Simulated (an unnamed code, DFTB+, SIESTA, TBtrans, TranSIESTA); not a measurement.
# Al chain with one bond drawn out by 0.8 Å: electron transport

Which level of theory is enough for the transmission of Al chain with one bond drawn out by 0.8 Å? The current runs along the third cell vector; the first and last atoms are layers of the leads.

Program: SIESTA 5.4.2, TranSIESTA 5.4.2, TBtrans 5.4.2, the unnamed code and DFTB+ 25.1. Level of theory: PBE, numerical atomic orbitals (DZP), PseudoDojo norm-conserving files converted to PSML; other levels are named step by step, in the first sound run; inputs show where later runs differ. Results are calculated unless marked as measured.

Most raw output is cut from this account.

## 1. The structure

The cell holds 12 atoms: 12 Al. Cell: a = 9.000 Å, b = 9.000 Å, c = 29.600 Å, α = 90.0°, β = 90.0°, γ = 90.0°. Regions: left electrode layer, 4 atoms (4 Al); scattering region, 4 atoms (4 Al); right electrode layer, 4 atoms (4 Al). Vacuum lies along a and b. The structure's axis is c.

Coordinates:

```
Al
1.0
     9.00000    0.00000    0.00000
     0.00000    9.00000    0.00000
     0.00000    0.00000   29.60000
Al
12
Direct
  0.50000 0.50000 0.04054
  0.50000 0.50000 0.12162
  0.50000 0.50000 0.20270
  0.50000 0.50000 0.28378
  0.50000 0.50000 0.36486
  0.50000 0.50000 0.44595
  0.50000 0.50000 0.55405
  0.50000 0.50000 0.63514
  0.50000 0.50000 0.71622
  0.50000 0.50000 0.79730
  0.50000 0.50000 0.87838
  0.50000 0.50000 0.95946
```

## 2. The electrode

First the electrode alone: a periodic run of one principal layer, saved for the self-energies. Its Fermi level is the reference for all that follows.

Input file ELEC.fdf:

```
SystemLabel ELEC
NumberOfAtoms 4
NumberOfSpecies 1
%block ChemicalSpeciesLabel
  1 13 Al
%endblock ChemicalSpeciesLabel
LatticeConstant 1.0 Ang
%block LatticeVectors
  9.000000 0.000000 0.000000
  0.000000 9.000000 0.000000
  0.000000 0.000000 9.600000
%endblock LatticeVectors
AtomicCoordinatesFormat Ang
%block AtomicCoordinatesAndAtomicSpecies
  4.500000 4.500000 1.200000 1
  4.500000 4.500000 3.600000 1
  4.500000 4.500000 6.000000 1
  4.500000 4.500000 8.400000 1
%endblock AtomicCoordinatesAndAtomicSpecies
XC.Functional GGA
XC.Authors PBE
PAO.BasisSize DZP
PAO.EnergyShift 0.01 Ry
PAO.SplitNorm 0.15
Mesh.Cutoff 250 Ry
ElectronicTemperature 300 K
Spin non-polarized
MaxSCFIterations 200
SCF.MustConverge true
SCF.DM.Tolerance 0.0001
SCF.H.Tolerance 0.001 eV
SCF.Mixer.Method Pulay
SCF.Mixer.Weight 0.1
SCF.Mixer.History 10
WriteMullikenPop 1
%block kgrid.MonkhorstPack
  1 0 0 0.0
  0 1 0 0.0
  0 0 32 0.0
%endblock kgrid.MonkhorstPack
Diag.ParallelOverK true
TS.HS.Save true
```

Command:

```bash
$ OMP_NUM_THREADS=1 siesta ELEC.fdf > dzp.lead.out
```

Numbers from this step:

* free energy: -243.6143 eV
* Fermi energy: -3.909 eV
* orbitals: 52
* largest coupling past the next principal layer: 0 eV

SIESTA lists orbital radii in bohr. The longest on the lead's atoms, 7.97 bohr, is 4.22 Å, so two such orbitals overlap up to 8.43 Å; the nearest atoms of layers two apart are 12.00 Å apart. The projectors of the pseudopotentials let the Hamiltonian reach a little farther than the overlap.

The open system couples each principal layer to its neighbours alone. The stored Hamiltonian has no element past the next layer.

## 3. The junction at zero bias, case PBE, DZP

This step: PBE, numerical atomic orbitals (DZP), PseudoDojo norm-conserving files converted to PSML; open system by non-equilibrium Green functions (TranSIESTA 5.4.2).

The scattering region is made self-consistent with the leads attached; the density comes from a contour in the complex plane, and the charge is free to flow in or out.

Input file DEV.fdf:

```
SystemLabel DEV
NumberOfAtoms 12
NumberOfSpecies 1
%block ChemicalSpeciesLabel
  1 13 Al
%endblock ChemicalSpeciesLabel
LatticeConstant 1.0 Ang
%block LatticeVectors
  9.000000 0.000000 0.000000
  0.000000 9.000000 0.000000
  0.000000 0.000000 29.600000
%endblock LatticeVectors
AtomicCoordinatesFormat Ang
%block AtomicCoordinatesAndAtomicSpecies
  4.500000 4.500000 1.200000 1
  4.500000 4.500000 3.600000 1
  4.500000 4.500000 6.000000 1
  4.500000 4.500000 8.400000 1
  4.500000 4.500000 10.800000 1
  4.500000 4.500000 13.200000 1
  4.500000 4.500000 16.400000 1
  4.500000 4.500000 18.800000 1
  4.500000 4.500000 21.200000 1
  4.500000 4.500000 23.600000 1
  4.500000 4.500000 26.000000 1
  4.500000 4.500000 28.400000 1
%endblock AtomicCoordinatesAndAtomicSpecies
XC.Functional GGA
XC.Authors PBE
PAO.BasisSize DZP
PAO.EnergyShift 0.01 Ry
PAO.SplitNorm 0.15
Mesh.Cutoff 250 Ry
ElectronicTemperature 300 K
Spin non-polarized
MaxSCFIterations 200
SCF.MustConverge true
SCF.DM.Tolerance 0.002
SCF.H.Tolerance 0.03 eV
TS.SCF.DM.Tolerance 0.0001
TS.SCF.H.Tolerance 2.205e-04 Ry
SCF.Mixer.Method Pulay
SCF.Mixer.Weight 0.1
SCF.Mixer.History 10
WriteMullikenPop 1
%block kgrid.MonkhorstPack
  1 0 0 0.0
  0 1 0 0.0
  0 0 6 0.0
%endblock kgrid.MonkhorstPack
%block TS.Elecs
  Left
  Right
%endblock TS.Elecs
%block TS.Elec.Left
  HS ELEC.TSHS
  chemical-potential Left
  semi-inf-direction -A3
  electrode-position 1
  bulk true
  Eta 0.0001 eV
  Out-of-core true
  tbt.Out-of-core false
%endblock TS.Elec.Left
%block TS.Elec.Right
  HS ELEC.TSHS
  chemical-potential Right
  semi-inf-direction +A3
  electrode-position end -1
  bulk true
  Eta 0.0001 eV
  Out-of-core true
  tbt.Out-of-core false
%endblock TS.Elec.Right
%block TS.ChemPots
  Left
  Right
%endblock TS.ChemPots
%block TS.ChemPot.Left
  mu V/2
  contour.eq
    begin
      C-Left
      T-Left
    end
%endblock TS.ChemPot.Left
%block TS.Contour.C-Left
  part circle
  from -30.0 eV + V/2 to -10 kT + V/2
  points 25
  method g-legendre
%endblock TS.Contour.C-Left
%block TS.Contour.T-Left
  part tail
  from prev to inf
  points 10
  method g-fermi
%endblock TS.Contour.T-Left
%block TS.ChemPot.Right
  mu -V/2
  contour.eq
    begin
      C-Right
      T-Right
    end
%endblock TS.ChemPot.Right
%block TS.Contour.C-Right
  part circle
  from -30.0 eV - V/2 to -10 kT - V/2
  points 25
  method g-legendre
%endblock TS.Contour.C-Right
%block TS.Contour.T-Right
  part tail
  from prev to inf
  points 10
  method g-fermi
%endblock TS.Contour.T-Right
TS.Elecs.Neglect.Principal true
TS.Contours.Eq.Pole 2.5 eV
%block TS.Contours.nEq
  neq
%endblock TS.Contours.nEq
%block TS.Contour.nEq.neq
  part line
  from -|V|/2 - 5 kT to |V|/2 + 5 kT
  delta 0.02 eV
  method mid-rule
%endblock TS.Contour.nEq.neq
Diag.ParallelOverK true
SaveElectrostaticPotential true
DM.UseSaveDM true
SolutionMethod transiesta
TS.Voltage 0 eV
TS.SCF.dQ.Converge false
TS.Contours.nEq.Eta 0.005 eV
```

Command:

```bash
$ OMP_NUM_THREADS=1 siesta DEV.fdf > dzp.scf0.out
```

Numbers from this step:

```
orbitals                         : 156
excess charge of the open region : -0.00617 e
```

The open region is not held to a fixed charge; it ends 0.0062 electron under neutrality, which is small. The largest force on an atom between the electrode layers and over 3 Å from them is 2.0 eV/Å, so this geometry lies well off its minimum at this level.

## 4. Transmission at zero bias, case PBE, DZP

This step: PBE, numerical atomic orbitals (DZP), PseudoDojo norm-conserving files converted to PSML; open system by non-equilibrium Green functions (TBtrans 5.4.2).

T(E) comes from the Green function of the saved Hamiltonian with both leads attached, energy by energy.

Input file TBT.fdf:

```
TS.Voltage 0 eV
%block TBT.k
  1 0 0 0.0
  0 1 0 0.0
  0 0 1 0.0
%endblock TBT.k
%block TBT.Contour.line
  from -2.0125 eV to 2.0125 eV
  delta 0.025 eV
  method mid-rule
%endblock TBT.Contour.line
TBT.T.Bulk true
TBT.DOS.Gf true
TBT.T.Eig 3
TBT.Elecs.Eta 0.0001 eV
TBT.DOS.A true
TBT.Current.Orb true
%include DEV.fdf
```

Command:

```bash
$ OMP_NUM_THREADS=1 tbtrans TBT.fdf > dzp.tbt0.out
```

Numbers from this step:

```yaml
transmission_at_the_fermi_level: 1.258
open_channels_of_the_lead: 1.998
conductance: 1.255 G₀
thermopower: 0.9337 μV/K
```

One spin; set to 0 where a lead has no channel. Table of transmission by energy, zero at the Fermi level:

```csv
energy (eV),transmission
-2.000,0.821
-1.900,0.841
-1.800,0.861
-1.700,0.882
-1.600,0.903
-1.500,0.925
-1.400,0.948
-1.300,0.965
-1.200,0
-1.100,0
-1.000,0
-0.900,0
-0.800,0
-0.700,0
-0.600,0
-0.500,0
-0.400,0
-0.300,0.903
-0.200,1.19
-0.100,1.26
-0.050,1.26
0.000,1.26
0.100,1.23
0.200,1.19
0.300,1.16
0.400,1.12
0.500,1.10
0.600,1.08
0.700,1.06
0.800,1.05
0.900,1.05
1.000,1.17
1.100,1.26
1.200,1.34
1.300,1.41
1.400,1.47
1.500,1.52
1.600,1.58
1.700,1.62
1.800,1.67
1.900,1.72
2.000,1.76
```

Mulliken DOS an atom, one spin over height of the atomic layer and energy from the Fermi level.

log10 of the mean of each cell in states/eV. Values, 12 rows by 4 columns:
```
-0.6 -0.4 -0.4 -0.6
-0.7 -0.4 -0.4 -0.7
-0.8 -0.3 -0.3 -0.8
-0.8 -0.3 -0.3 -0.8
-0.5 -0.2 -0.2 -0.5
-0.2 -0.1 -0.1 -0.2
 0.1  0.1  0.1  0.1
-0.7 -0.8 -0.8 -0.7
-4.0 -4.6 -4.6 -4.0
-1.0 -0.7 -0.7 -1.0
-1.0 -0.6 -0.6 -1.0
-1.1 -0.8 -0.8 -1.1
```
Columns: height of the atomic layer (Å) from 10.8 to 18.8 (not evenly spaced); rows upwards: energy from the Fermi level (eV) from -2 to 2.

One spin. Open channels of the lead against energy, zero at the Fermi level:

```csv
energy (eV),open channels of the lead
-2.000,1.000
-1.900,1.000
-1.800,1.000
-1.700,1.000
-1.600,1.000
-1.500,1.000
-1.400,1.000
-1.300,0.999
-1.200,2.5e-7
-1.100,3.2e-8
-1.000,1.1e-8
-0.900,5.6e-9
-0.800,3.6e-9
-0.700,2.8e-9
-0.600,3.4e-9
-0.500,1.5e-8
-0.400,2.5e-6
-0.300,2.00
-0.200,2.00
-0.100,2.00
0.000,2.00
0.100,2.00
0.200,2.00
0.300,2.00
0.400,2.00
0.500,2.00
0.600,2.00
0.700,2.00
0.800,2.00
0.900,2.99
1.000,3.00
1.100,3.00
1.200,3.00
1.300,3.00
1.400,3.00
1.500,3.00
1.600,3.00
1.700,3.00
1.800,3.00
1.900,3.00
2.000,3.00
```

The density of states, device has structure finer than the step of the table below, so its rows give means over 0.1 eV, whole bins alone (the curve runs from -2 to 2 eV). Peaks (eV: height): -1.27: 3.85, -0.33: 5.72.

One spin; device region. The density of states, device by energy, zero at the Fermi level; means over each step:

energy (eV), density of states, device (states/eV) and a bar:
```
     -1.9       0.47 ###
     -1.8       0.49 ###
     -1.7       0.52 ###
     -1.6       0.57 ###
     -1.5       0.65 ####
     -1.4       0.83 ####
     -1.3       1.79 ##########
     -1.2       0.00 
     -1.1       0.00 
     -1.0       0.00 
     -0.9       0.00 
     -0.8       0.00 
     -0.7       0.00 
     -0.6       0.00 
     -0.5       0.00 
     -0.4       1.18 ######
     -0.3       5.55 ##############################
     -0.2       4.83 ##########################
     -0.1       4.03 ######################
      0.0       3.42 ##################
      0.1       2.93 ################
      0.2       2.55 ##############
      0.3       2.27 ############
      0.4       1.97 ###########
      0.5       1.76 ##########
      0.6       1.59 #########
      0.7       1.45 ########
      0.8       1.34 #######
      0.9       1.28 #######
      1.0       1.30 #######
      1.1       1.29 #######
      1.2       1.27 #######
      1.3       1.26 #######
      1.4       1.26 #######
      1.5       1.26 #######
      1.6       1.26 #######
      1.7       1.27 #######
      1.8       1.27 #######
      1.9       1.29 #######
```

Table of eigenchannel transmission by energy, zero at the Fermi level:

```csv
energy (eV),channel 1,channel 2,channel 3
-2.000,0.821,6.3e-12,1.1e-12
-1.900,0.841,6.3e-12,1.1e-12
-1.800,0.861,6.3e-12,1.1e-12
-1.700,0.882,6.3e-12,1.1e-12
-1.600,0.903,6.3e-12,1.1e-12
-1.500,0.925,6.3e-12,1.1e-12
-1.400,0.948,6.3e-12,1.1e-12
-1.300,0.965,6.3e-12,1.1e-12
-1.200,2.8e-7,5.3e-12,1.0e-12
-1.100,3.6e-8,4.7e-12,1.0e-12
-1.000,1.3e-8,4.3e-12,1.1e-12
-0.900,6.9e-9,4.0e-12,1.1e-12
-0.800,4.5e-9,3.7e-12,3.1e-12
-0.700,3.4e-9,1.2e-11,1.2e-11
-0.600,3.0e-9,6.7e-11,6.7e-11
-0.500,2.8e-9,7.1e-10,7.1e-10
-0.400,9.0e-8,9.0e-8,2.9e-9
-0.300,0.451,0.451,3.3e-9
-0.200,0.597,0.597,4.2e-9
-0.100,0.631,0.631,6.0e-9
0.000,0.629,0.629,1.0e-8
0.100,0.615,0.615,2.2e-8
0.200,0.596,0.596,8.6e-8
0.300,0.578,0.578,1.5e-5
0.400,0.562,0.562,1.5e-7
0.500,0.549,0.549,4.4e-8
0.600,0.538,0.538,2.6e-8
0.700,0.531,0.531,2.3e-8
0.800,0.526,0.526,3.4e-8
0.900,0.524,0.524,0.00178
1.000,0.524,0.524,0.120
1.100,0.526,0.526,0.209
1.200,0.530,0.530,0.279
1.300,0.536,0.536,0.335
1.400,0.543,0.543,0.382
1.500,0.551,0.551,0.421
1.600,0.560,0.560,0.455
1.700,0.570,0.570,0.485
1.800,0.581,0.581,0.511
1.900,0.592,0.592,0.534
2.000,0.603,0.603,0.554
```

The conductance is 1.26 G0. The largest eigenchannels at the Fermi level pass 0.63 and 0.63. By hand: With G0 = 2e²/h = 77.48 µS, G = 1.26 × 77.48 µS = 97.3 µS, a resistance of 10.3 kΩ. Mott's formula S = −(π²k²T/3e) d ln T/dE has the factor 7.33 µV/K × eV at 300 K; T(−0.05 eV) = 1.265 and T(+0.05 eV) = 1.246 give a slope of -0.154 per eV and S ≈ 1.13 µV/K, against 0.934 from the full integral. The shot noise follows from the channels: F = ΣT(1 − T)/ΣT = 0.467 / 1.26 = 0.37.

## 5. The same cell by plane waves

This step: PBE, plane waves with PAW; transmission by layers (unnamed code).

Plane waves have no basis tied to the atoms, so this run checks the orbital bases from outside. It uses PAW potentials and a periodic cell whose end atoms stand for the leads. Level: PBE, plane waves with PAW; transmission by layers.

Input file input.yaml:

```yaml
crystal:
  lattice:
    - [9.0, 0.0, 0.0]
    - [0.0, 9.0, 0.0]
    - [0.0, 0.0, 29.6]
  atoms:
    - { symbol: Al, position: [0.5, 0.5, 0.0405405405] }
    - { symbol: Al, position: [0.5, 0.5, 0.1216216216] }
    - { symbol: Al, position: [0.5, 0.5, 0.2027027027] }
    - { symbol: Al, position: [0.5, 0.5, 0.2837837838] }
    - { symbol: Al, position: [0.5, 0.5, 0.3648648649] }
    - { symbol: Al, position: [0.5, 0.5, 0.4459459459] }
    - { symbol: Al, position: [0.5, 0.5, 0.5540540541] }
    - { symbol: Al, position: [0.5, 0.5, 0.6351351351] }
    - { symbol: Al, position: [0.5, 0.5, 0.7162162162] }
    - { symbol: Al, position: [0.5, 0.5, 0.7972972973] }
    - { symbol: Al, position: [0.5, 0.5, 0.8783783784] }
    - { symbol: Al, position: [0.5, 0.5, 0.9594594595] }
kpoints:
  mp_grid: { grid: [1, 1, 3] }
hamiltonian:
  xc: pbe
scf:
  occupations: { method: fermi_dirac, width: 0.05 }
output:
  transmission:
    leads: [[0, 1]]
    e_range: [-2.0, 2.0]
    de: 0.05
    kmesh: [1, 1]
    reduced_basis: true
  write_potential: true
  write_density: true
  volumetric_format: npy
```

Command:

```bash
$ dft run input.yaml --threads 1 --pin off --max-ram 4096MiB --backend cpu --events-out ev --progress --plain --runs-dir out
```

It took 3 min on 1 thread; peak memory 1.4 GiB.

Numbers from this step:

```
free energy                     : -6426.2374 eV
transmission at the Fermi level : 1.490
```

One spin. Table of transmission by energy, zero at the Fermi level:

energy (eV), transmission and a bar:
```
    -2.00       0.77 #############
    -1.85       0.80 #############
    -1.70       0.84 ##############
    -1.60       0.87 ##############
    -1.45       0.93 ###############
    -1.30       1.00 ################
    -1.15       0.00 
    -1.05       0.00 
    -0.90       0.00 
    -0.75       0.00 
    -0.60       0.00 
    -0.50       0.00 
    -0.35       0.77 #############
    -0.20       1.10 ##################
    -0.05       1.51 #########################
     0.00       1.49 ########################
     0.05       1.43 #######################
     0.20       1.21 ####################
     0.35       1.08 ##################
     0.50       1.03 #################
     0.60       1.03 #################
     0.75       1.04 #################
     0.90       1.06 #################
     1.05       1.24 ####################
     1.15       1.35 ######################
     1.30       1.48 ########################
     1.45       1.58 ##########################
     1.60       1.66 ###########################
     1.70       1.71 ############################
     1.85       1.78 #############################
     2.00       1.84 ##############################
```

One spin. The open channels of the lead by energy, zero at the Fermi level:

```csv
energy (eV),open channels of the lead
-2.00,1
-1.85,1
-1.70,1
-1.60,1
-1.45,1
-1.30,1
-1.15,0
-1.05,0
-0.90,0
-0.75,0
-0.60,0
-0.50,0
-0.35,2
-0.20,2
-0.05,2
0.00,2
0.05,2
0.20,2
0.35,2
0.50,2
0.60,2
0.75,2
0.90,2
1.05,3
1.15,3
1.30,3
1.45,3
1.60,3
1.70,3
1.85,3
2.00,3
```

The transmission at the Fermi level is 1.49.

At the Fermi level the transmission is 1.49.

## 6. Self-consistent junction under bias, bias 0.3 V

This step: PBE, numerical atomic orbitals (DZP), PseudoDojo norm-conserving files converted to PSML; open system by non-equilibrium Green functions (TranSIESTA 5.4.2).

The lower lead's level is set to +0.15 eV and the upper one's to -0.15 eV. The run starts from the density of the voltage before, since a large jump in bias often fails to converge.

DEV.fdf, as its differences from that of step 3:

```diff
@@ -35,3 +35,3 @@
 Spin non-polarized
-MaxSCFIterations 200
+MaxSCFIterations 120
 SCF.MustConverge true
@@ -40,6 +40,6 @@
 TS.SCF.DM.Tolerance 0.0001
-TS.SCF.H.Tolerance 2.205e-04 Ry
+TS.SCF.H.Tolerance 3.675e-04 Ry
 SCF.Mixer.Method Pulay
 SCF.Mixer.Weight 0.1
-SCF.Mixer.History 10
+SCF.Mixer.History 4
 WriteMullikenPop 1
@@ -133,3 +133,3 @@
 SolutionMethod transiesta
-TS.Voltage 0 eV
+TS.Voltage 0.3 eV
 TS.SCF.dQ.Converge false
```

Command:

```bash
$ OMP_NUM_THREADS=1 siesta DEV.fdf > dzp.scf0.3.out
```

This step gave:

* excess charge of the open region: -0.0105 e

Electrostatic, mean over the points within 1.5 Å of the atoms' projections. Table of potential energy less that at 0 V, bias 0.3 V by z:

```csv
z (Å),"potential energy less that at 0 V, bias 0.3 V (eV)"
0,0.150
1,0.144
2,0.137
3,0.131
4,0.125
5,0.119
6,0.115
7,0.119
8,0.135
9,0.128
10,0.0851
11,0.0506
12,0.0842
13,0.119
14,-0.00503
15,-0.00535
16,-0.0494
17,-0.133
18,-0.0796
19,-0.105
20,-0.131
21,-0.144
22,-0.138
23,-0.128
24,-0.126
25,-0.128
26,-0.132
27,-0.137
28,-0.142
29,-0.148
```

The open region is not held to a fixed charge; it ends 0.011 electron under neutrality, which is small. Over a third of the bias falls in the electrode layers or within 2 Å of them; a longer scattering region was not tried.

## 7. Transmission and current under bias, bias 0.3 V

This step: PBE, numerical atomic orbitals (DZP), PseudoDojo norm-conserving files converted to PSML; open system by non-equilibrium Green functions (TBtrans 5.4.2).

The transmission is formed anew from the Hamiltonian under bias, and the current is its integral weighted by the difference of the leads' Fermi functions.

TBT.fdf, as its differences from that of step 4:

```diff
@@ -1,2 +1,2 @@
-TS.Voltage 0 eV
+TS.Voltage 0.3 eV
 %block TBT.k
```

Command:

```bash
$ OMP_NUM_THREADS=1 tbtrans TBT.fdf > dzp.tbt0.3.out
```

Numbers from this step:

- transmission at the Fermi level: 1.284
- current: 3.00e-5 A, both spins

One spin; bias 0.3 V; set to 0 where a lead has no channel. The transmission by energy, zero at the mean Fermi level:

```csv
energy (eV),transmission
-2.000,0.818
-1.800,0.853
-1.600,0.867
-1.400,0
-1.200,0
-1.000,0
-0.800,0
-0.600,0
-0.400,0
-0.200,1.46
-0.175,1.46
0.000,1.28
0.200,1.17
0.400,1.10
0.600,1.06
0.800,1.04
1.000,1.05
1.200,1.31
1.400,1.47
1.600,1.58
1.800,1.68
2.000,1.77
```

The current is 30.0 μA for both spins, so I/V is 1.29 G0. TBtrans prints one spin, half of that. By hand: Landauer's sum over the window from -0.15 to 0.15 eV: T at five even points is 1.44, 1.35, 1.28, 1.23, 1.19, Simpson's rule gives a mean of 1.29, and I ≈ 77.48 µS × 1.29 × 0.3 V = 30.1 μA, with sharp Fermi edges.

## 8. The open system under bias, bias 0.6 V

This step: PBE, numerical atomic orbitals (DZP), PseudoDojo norm-conserving files converted to PSML; open system by non-equilibrium Green functions (TranSIESTA 5.4.2).

The bias moves on to 0.6 V from the last converged density.

DEV.fdf, as its differences from that of step 6:

```diff
@@ -133,3 +133,3 @@
 SolutionMethod transiesta
-TS.Voltage 0.3 eV
+TS.Voltage 0.6 eV
 TS.SCF.dQ.Converge false
```

Command:

```bash
$ OMP_NUM_THREADS=1 siesta DEV.fdf > dzp.scf0.6.out
```

Electrostatic, mean over the points within 1.5 Å of the atoms' projections. The potential energy less that at 0 V, bias 0.6 V by z:

```csv
z (Å),"potential energy less that at 0 V, bias 0.6 V (eV)"
0,0.300
1,0.273
2,0.241
3,0.205
4,0.167
5,0.131
6,0.106
7,0.124
8,0.222
9,0.168
10,-0.306
11,-0.484
12,-0.236
13,0.0277
14,0.0593
15,-0.0399
16,-0.0414
17,-0.321
18,-0.233
19,-0.286
20,-0.316
21,-0.285
22,-0.283
23,-0.259
24,-0.245
25,-0.241
26,-0.244
27,-0.253
28,-0.268
29,-0.288
```

The open region is not held to a fixed charge; it ends 0.073 electron under neutrality, which can shift levels. The potential overshoots the leads' levels inside the junction.

(Continued in part 2 of 3.)

[Logs are printed without paths, hosts, clocks, repeated set-up lines and the standing remarks that a program may print on its own settings, such as how far it seeks lower states.]

[Hosts, paths, dates, database ids (printed as entryN), source tags and the programs' standing remarks are cut or masked in the printed files.]
